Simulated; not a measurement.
# Electroresistance of Re/BeO/Ir, part 2 of 6

Both polarities of the barrier in Re/BeO/Ir, relaxed and compared. The lower electrode is Re hcp(0001), the upper one Ir fcc(111); the barrier is BeO wurtzite(0001) (whole bilayers). In the first transport cell, after relaxation, the nearest pair of electrode and barrier is Re–O at 2.18 Å, along the normal, at the lower face and Ir–Be at 2.51 Å, along the normal, at the upper one. All share a net of side 2.77 Å, which strains the lower electrode by +0.0 %, the upper one by +1.2 % and the barrier by +2.2 %, against typed lattice constants near PBE's. The first steps treat the bulk electrodes alone.

PBE DFT, plane waves, PAW files (the session's first sound run).

So far: The starting structure; The strained electrode, 2 atoms, electrode Re hcp(0001); The strained electrode, 3 atoms, electrode Ir fcc(111).

**4. Relaxation, box 41 Å, polarity O face on the lower electrode**

System of this step: Re/BeO/Ir. The cell holds 16 atoms: 4 Re, 4 O, 4 Be and 4 Ir. Its edges and angles: a = 2.770 Å, b = 2.770 Å, c = 41.036 Å, α = 90.0°, β = 90.0°, γ = 120.0°. Vacuum lies along c.

The starting distances are typed guesses, too rough for a quantity that is exponential in distance. A short slab in vacuum serves: only the barrier and the layers next to it are taken over, and later cells can add or drop layers in the barrier's middle. The dipole correction removes the field that unlike faces would set up across the vacuum.

The input, input.yaml:

```yaml
crystal:
  lattice:
    - [2.77, 0.0, 0.0]
    - [-1.385, 2.3988903685, 0.0]
    - [0.0, 0.0, 41.0361262274]
  atoms:
    - { symbol: Re, position: [0.33333333, 0.66666667, 0.1949501753] }
    - { symbol: Re, position: [0.0, 0.0, 0.2495362243] }
    - { symbol: Re, position: [0.33333333, 0.66666667, 0.3041222734] }
    - { symbol: Re, position: [0.0, 0.0, 0.3587083225] }
    - { symbol: O, position: [0.0, 0.0, 0.4128069961] }
    - { symbol: Be, position: [0.33333333, 0.66666667, 0.4257909799] }
    - { symbol: O, position: [0.33333333, 0.66666667, 0.4655874181] }
    - { symbol: Be, position: [0.0, 0.0, 0.4785714019] }
    - { symbol: O, position: [0.0, 0.0, 0.5183678401] }
    - { symbol: Be, position: [0.33333333, 0.66666667, 0.5313518239] }
    - { symbol: O, position: [0.33333333, 0.66666667, 0.5711482621] }
    - { symbol: Be, position: [0.0, 0.0, 0.5841322459] }
    - { symbol: Ir, position: [0.0, 0.0, 0.6431046739] }
    - { symbol: Ir, position: [0.33333333, 0.66666667, 0.6970863908] }
    - { symbol: Ir, position: [0.66666667, 0.33333333, 0.7510681078] }
    - { symbol: Ir, position: [0.0, 0.0, 0.8050498247] }
kpoints:
  mp_grid: { grid: [12, 12, 1] }
scf:
  occupations: { method: fermi_dirac, width: 0.1 }
  max_iter: 150
hamiltonian:
  xc: pbe
efield:
  axis: 3
  dipole_correction: true
relax:
  f_tol: 0.04
  max_steps: 90
output:
  forces: true
```

Launch:

```console
$ dft run input.yaml --threads 4 --pin off --max-ram 12288MiB --backend cpu --events-out ev --progress --plain --runs-dir out
```

Numbers of over 12 decimals in the logs are rounded to 6 here.

The log of the run:

```text
[...]
Crystal: 16 atoms, lattice volume = 272.682 Å³
Basis set: ecut = 420 eV, 5345 PW (Γ), exchange–correlation on 40×40×576 points (8 copies of the dense FFT grid, shifted against one another)
Bands: 96, of which v1, the nominal top of the filled ones, is band 80 counted from 1 (79 counted from 0)
Symmetry: 6 space group operations
[...]
k-points: 19 of 144 (time reversal used)
[...]
SCF iter   1: F=—  HF=-93864.943314 eV  |F-HF|=—  |Δ(HF+E_count)|=         —  Δρ=5.35e-2  dr2=9.57e2  ethr=1.77e-3  p=-0.077 e·Å  D=-5.10e-2 V/Å  ΔV_dip=2.09 eV  dr2_dipole=1.27e3  V_vac-E_F(+/−)=6.24/4.14 eV  ⟨swp⟩=8.4  Hψ=8129  notcnv=0  defer=6
efield: sawtooth ramp at fractional position 0.9500 (placed from the atoms, in the widest stretch of the axis that holds none; the zero of the levels goes with the place), width 0.1000; the density the first Hamiltonian is built on has a dipole p = -0.077 e·Å; the dipole correction subtracts the counter field D = -5.10e-2 V/Å, which shifts the + side's vacuum level by +2.09 eV against the − side's; the planar-averaged density in the ramp window peaks in size at 1.1e-4 e/Å³
[...]
SCF iter   2: F=—  HF=-93862.180592 eV  |F-HF|=—  |Δ(HF+E_count)|=    2.76e0  Δρ=1.28e-2  dr2=1.40e0  ethr=1.77e-3  p=-0.011 e·Å  D=-6.98e-3 V/Å  ΔV_dip=0.29 eV  dr2_dipole=1.05e-5  V_vac-E_F(+/−)=5.29/5.00 eV  ⟨swp⟩=2.5  Hψ=2797  notcnv=0  defer=29
[...]
SCF iter   7: F=-93862.076705 eV  HF=-93862.076715 eV  |F-HF|=9.46e-6  |Δ(HF+E_count)|=   1.34e-5  Δρ=3.23e-5  dr2=9.31e-6  ethr=2.50e-8  p=-0.018 e·Å  D=-1.17e-2 V/Å  ΔV_dip=0.48 eV  dr2_dipole=3.54e-6  V_vac-E_F(+/−)=5.49/5.01 eV  ⟨swp⟩=3.5  Hψ=7203  notcnv=0
SCF 1 converged in 7 iterations: F = -93862.076705 eV  dr2 = 9.31e-6
[...]
relax step   1: F+E_penalty+E_count = -93862.07670530 eV  Δ(F+E_penalty+E_count) = +0.000e0 eV  max|allowed force component| = 1.451e0 eV/Å  Δτ_max = 0.0000 Å  (7 SCF iters, dr2 threshold 4.00e-5 eV, accepted)
[...]
SCF iter   1: F=—  HF=-93862.416790 eV  |F-HF|=—  |Δ(HF+E_count)|=         —  Δρ=1.42e-2  dr2=1.67e1  ethr=3.10e-3  p=-0.018 e·Å  D=-1.17e-2 V/Å  ΔV_dip=0.48 eV  dr2_dipole=1.67e1  V_vac-E_F(+/−)=5.53/5.05 eV  ⟨swp⟩=5.3  Hψ=4685  notcnv=0  defer=22
efield: sawtooth ramp at fractional position 0.9500 (handed on by an earlier solve), width 0.1000; the density the first Hamiltonian is built on has a dipole p = -0.018 e·Å; the dipole correction subtracts the counter field D = -1.17e-2 V/Å, which shifts the + side's vacuum level by +0.48 eV against the − side's; the planar-averaged density in the ramp window peaks in size at 5.3e-6 e/Å³
[...]
SCF iter   2: F=—  HF=-93862.463538 eV  |F-HF|=—  |Δ(HF+E_count)|=   4.67e-2  Δρ=1.25e-2  dr2=4.09e0  ethr=3.10e-3  p=-0.033 e·Å  D=-2.18e-2 V/Å  ΔV_dip=0.89 eV  dr2_dipole=1.76e0  V_vac-E_F(+/−)=5.38/4.48 eV  ⟨swp⟩=2.7  Hψ=3040  notcnv=0  defer=31
[...]
SCF iter   7: F=-93862.185680 eV  HF=-93862.185686 eV  |F-HF|=5.54e-6  |Δ(HF+E_count)|=   5.92e-6  Δρ=3.40e-5  dr2=8.31e-6  ethr=6.25e-8  p=-0.022 e·Å  D=-1.46e-2 V/Å  ΔV_dip=0.60 eV  dr2_dipole=7.90e-7  V_vac-E_F(+/−)=5.45/4.86 eV  ⟨swp⟩=3.0  Hψ=7009  notcnv=0
SCF 2 converged in 7 iterations: F = -93862.185680 eV  dr2 = 8.31e-6
relax step   2: F+E_penalty+E_count = -93862.18568021 eV  Δ(F+E_penalty+E_count) = -1.090e-1 eV  max|allowed force component| = 1.841e0 eV/Å  Δτ_max = 0.1945 Å  (7 SCF iters, dr2 threshold 1.00e-4 eV, accepted)
[...]
SCF iter   5: F=-93862.293518 eV  HF=-93862.293567 eV  |F-HF|=4.87e-5  |Δ(HF+E_count)|=   9.52e-5  Δρ=9.85e-5  dr2=6.97e-5  ethr=6.25e-8  p=-0.022 e·Å  D=-1.48e-2 V/Å  ΔV_dip=0.61 eV  dr2_dipole=2.92e-7  V_vac-E_F(+/−)=5.47/4.87 eV  ⟨swp⟩=3.9  Hψ=8271  notcnv=0
SCF 3 converged in 5 iterations: F = -93862.293518 eV  dr2 = 6.97e-5
relax step   3: F+E_penalty+E_count = -93862.29351847 eV  Δ(F+E_penalty+E_count) = -1.078e-1 eV  max|allowed force component| = 3.090e-1 eV/Å  Δτ_max = 0.1051 Å  (5 SCF iters, dr2 threshold 1.00e-4 eV, accepted)
[...]
relax step   4: F+E_penalty+E_count = -93862.30648169 eV  Δ(F+E_penalty+E_count) = -1.296e-2 eV  max|allowed force component| = 3.227e-1 eV/Å  Δτ_max = 0.0570 Å  (7 SCF iters, dr2 threshold 5.97e-6 eV, accepted)
[...]
relax step   5: F+E_penalty+E_count = -93862.31060444 eV  Δ(F+E_penalty+E_count) = -4.123e-3 eV  max|allowed force component| = 7.514e-2 eV/Å  Δτ_max = 0.0183 Å  (5 SCF iters, dr2 threshold 6.51e-6 eV, accepted)
SCF iter   1: F=—  HF=-93862.311047 eV  |F-HF|=—  |Δ(HF+E_count)|=         —  Δρ=6.59e-4  dr2=9.10e-3  ethr=1.86e-5  p=-0.021 e·Å  D=-1.42e-2 V/Å  ΔV_dip=0.58 eV  dr2_dipole=2.89e-4  V_vac-E_F(+/−)=5.47/4.89 eV  ⟨swp⟩=2.1  Hψ=3336  notcnv=0  defer=35
[...]
SCF iter   7: F=-93862.311136 eV  HF=-93862.311136 eV  |F-HF|=1.95e-8  |Δ(HF+E_count)|=   5.60e-8  Δρ=2.13e-6  dr2=1.89e-8  ethr=6.25e-11  p=-0.021 e·Å  D=-1.42e-2 V/Å  ΔV_dip=0.58 eV  dr2_dipole=1.69e-10  V_vac-E_F(+/−)=5.47/4.89 eV  ⟨swp⟩=4.9  Hψ=6491  notcnv=0
SCF 6 converged in 7 iterations: F = -93862.311136 eV  dr2 = 1.89e-8
relax step   6: F+E_penalty+E_count = -93862.31113553 eV  Δ(F+E_penalty+E_count) = -5.311e-4 eV  max|allowed force component| = 9.382e-3 eV/Å  Δτ_max = 0.0064 Å  (7 SCF iters, accepted)
SCF converged after 7 iterations
Free energy (F): -93862.311136 eV
[...]
Internal energy: -93862.048285 eV  (E = F + TS)
E sigma→0 (E₀):  -93862.179710 eV
Entropy (-TS):   -0.262850 eV (-16.428 meV/atom)
Fermi energy:    10.367665 eV
Dipole field:    D = -0.014205 V/Å  (p = -0.021406 e·Å, saw-weighted, corrected)
Work function:   Φ+ = 5.4717 eV   Φ− = 4.8887 eV
Levels:          The Fermi level and band energies are counted from a zero that moves with the ramp; work functions are not
[...]
--- Forces (eV/Å), atoms counted from 1 ---
  atom   1  Re    -0.00000000    -0.00000000    -0.00938322
  atom   2  Re     0.00000000     0.00000000    -0.00175964
  atom   3  Re     0.00000000    -0.00000000     0.00276175
  atom   4  Re     0.00000000     0.00000000     0.00377892
  atom   5  O     -0.00000000     0.00000000     0.00747337
  atom   6  Be     0.00000000     0.00000000    -0.00117027
  atom   7  O      0.00000000    -0.00000000     0.00219920
  atom   8  Be     0.00000000    -0.00000000    -0.00391212
  atom   9  O      0.00000000     0.00000000     0.00020903
  atom  10  Be     0.00000000     0.00000000     0.00187786
  atom  11  O     -0.00000000    -0.00000000     0.00116074
  atom  12  Be     0.00000000    -0.00000000    -0.00093070
  atom  13  Ir     0.00000000     0.00000000    -0.00143252
  atom  14  Ir     0.00000000     0.00000000    -0.00159701
  atom  15  Ir     0.00000000    -0.00000000    -0.00048230
  atom  16  Ir     0.00000000    -0.00000000     0.00118631
  max |Σ_I F_I| component: 2.06e-5 eV/Å
--- Relaxed structure (6 steps of the walk, 6 accepted, 0 SCFs on fresh bases) ---
  F+E_penalty+E_count = -93862.31113553 eV   max|allowed force component| = 9.382e-3 eV/Å
  atoms:
    - { symbol: Re, position: [0.333333, 0.666667, 0.198905] }
    - { symbol: Re, position: [4.028013453387815e-17, -3.353798727114999e-17, 0.250042] }
    - { symbol: Re, position: [0.333333, 0.666667, 0.306814] }
    - { symbol: Re, position: [3.9409249663277e-17, -3.3537987271149994e-17, 0.358755] }
    - { symbol: O, position: [3.750411150821749e-17, -3.3537987271149994e-17, 0.411851] }
    - { symbol: Be, position: [0.333333, 0.666667, 0.423281] }
    - { symbol: O, position: [0.333333, 0.666667, 0.464420] }
    - { symbol: Be, position: [3.583674178765683e-17, -3.3537987271149994e-17, 0.476737] }
    - { symbol: O, position: [3.793706123932807e-17, -3.3537987271149994e-17, 0.517639] }
    - { symbol: Be, position: [0.333333, 0.666667, 0.529935] }
    - { symbol: O, position: [0.333333, 0.666667, 0.570960] }
    - { symbol: Be, position: [3.7461363994906426e-17, -3.3537987271149994e-17, 0.583153] }
    - { symbol: Ir, position: [4.180255240906976e-17, -3.3537987271149994e-17, 0.644412] }
    - { symbol: Ir, position: [0.333333, 0.666667, 0.697997] }
    - { symbol: Ir, position: [0.666667, 0.333333, 0.751831] }
    - { symbol: Ir, position: [3.856181029222503e-17, -3.3537987271149994e-17, 0.804650] }
```

Run time: 70 s. Hardware: 4 threads of Arm Neoverse V1, shared host; peak memory 1.1 GiB.

This run has no spin polarisation, although Ir and Re can carry a moment.

Step by step:

| step | energy less that of the first step (eV) | largest force component (eV/Å) |
| --- | --- | --- |
| 1 | 0.0000 | 1.4514 |
| 2 | -0.1090 | 1.8409 |
| 3 | -0.2168 | 0.3090 |
| 4 | -0.2298 | 0.3227 |
| 5 | -0.2339 | 0.0751 |
| 6 | -0.2344 | 0.0094 |

Forces are held to the 6 operations that the run works with; a distortion that breaks them can't arise in this run.

The atoms that moved most (Å):

| atom | dx | dy | dz | length |
| --- | --- | --- | --- | --- |
| Re1 | 0.000 | 0.000 | 0.162 | 0.162 |
| Re3 | 0.000 | 0.000 | 0.110 | 0.110 |
| Be6 | 0.000 | 0.000 | -0.103 | 0.103 |
| Be8 | 0.000 | 0.000 | -0.075 | 0.075 |
| Be10 | 0.000 | 0.000 | -0.058 | 0.058 |
| Ir13 | 0.000 | 0.000 | 0.054 | 0.054 |
| O7 | 0.000 | 0.000 | -0.048 | 0.048 |
| Be12 | 0.000 | 0.000 | -0.040 | 0.040 |

Final coordinates:

```cif
data_structure
_symmetry_space_group_name_H-M 'P 1'
_symmetry_Int_Tables_number 1
_cell_length_a 2.7700
_cell_length_b 2.7700
_cell_length_c 41.0361
_cell_angle_alpha 90.000
_cell_angle_beta 90.000
_cell_angle_gamma 120.000
_cell_volume 272.68
loop_
_atom_site_label
_atom_site_type_symbol
_atom_site_fract_x
_atom_site_fract_y
_atom_site_fract_z
_atom_site_occupancy
Re1 Re 0.33333 0.66667 0.19891 1
Re2 Re 0.00000 0.00000 0.25004 1
Re3 Re 0.33333 0.66667 0.30681 1
Re4 Re 0.00000 0.00000 0.35876 1
O5 O 0.00000 0.00000 0.41185 1
Be6 Be 0.33333 0.66667 0.42328 1
O7 O 0.33333 0.66667 0.46442 1
Be8 Be 0.00000 0.00000 0.47674 1
O9 O 0.00000 0.00000 0.51764 1
Be10 Be 0.33333 0.66667 0.52993 1
O11 O 0.33333 0.66667 0.57096 1
Be12 Be 0.00000 0.00000 0.58315 1
Ir13 Ir 0.00000 0.00000 0.64441 1
Ir14 Ir 0.33333 0.66667 0.69800 1
Ir15 Ir 0.66667 0.33333 0.75183 1
Ir16 Ir 0.00000 0.00000 0.80465 1
```

Numbers from this step:

- free energy: -93862.3111 eV
- Fermi energy: 10.37 eV
- work function, upper face: 5.472 eV
- work function, lower face: 4.889 eV
- dipole moment: -0.02141 e·Å
- dipole field: -0.01420 V/Å

The largest force component on a free atom ends at 0.0094 eV/Å. The work functions of the outer faces are 4.89 and 5.47 eV.

[end of part 2 of 6]

[Logs are printed without paths, hosts, clocks, repeated set-up lines and the standing remarks that a program may print on its own settings, such as how far it seeks lower states.]

[Hosts, paths, dates, database ids (printed as entryN), source tags and the programs' standing remarks are cut or masked in the printed files.]
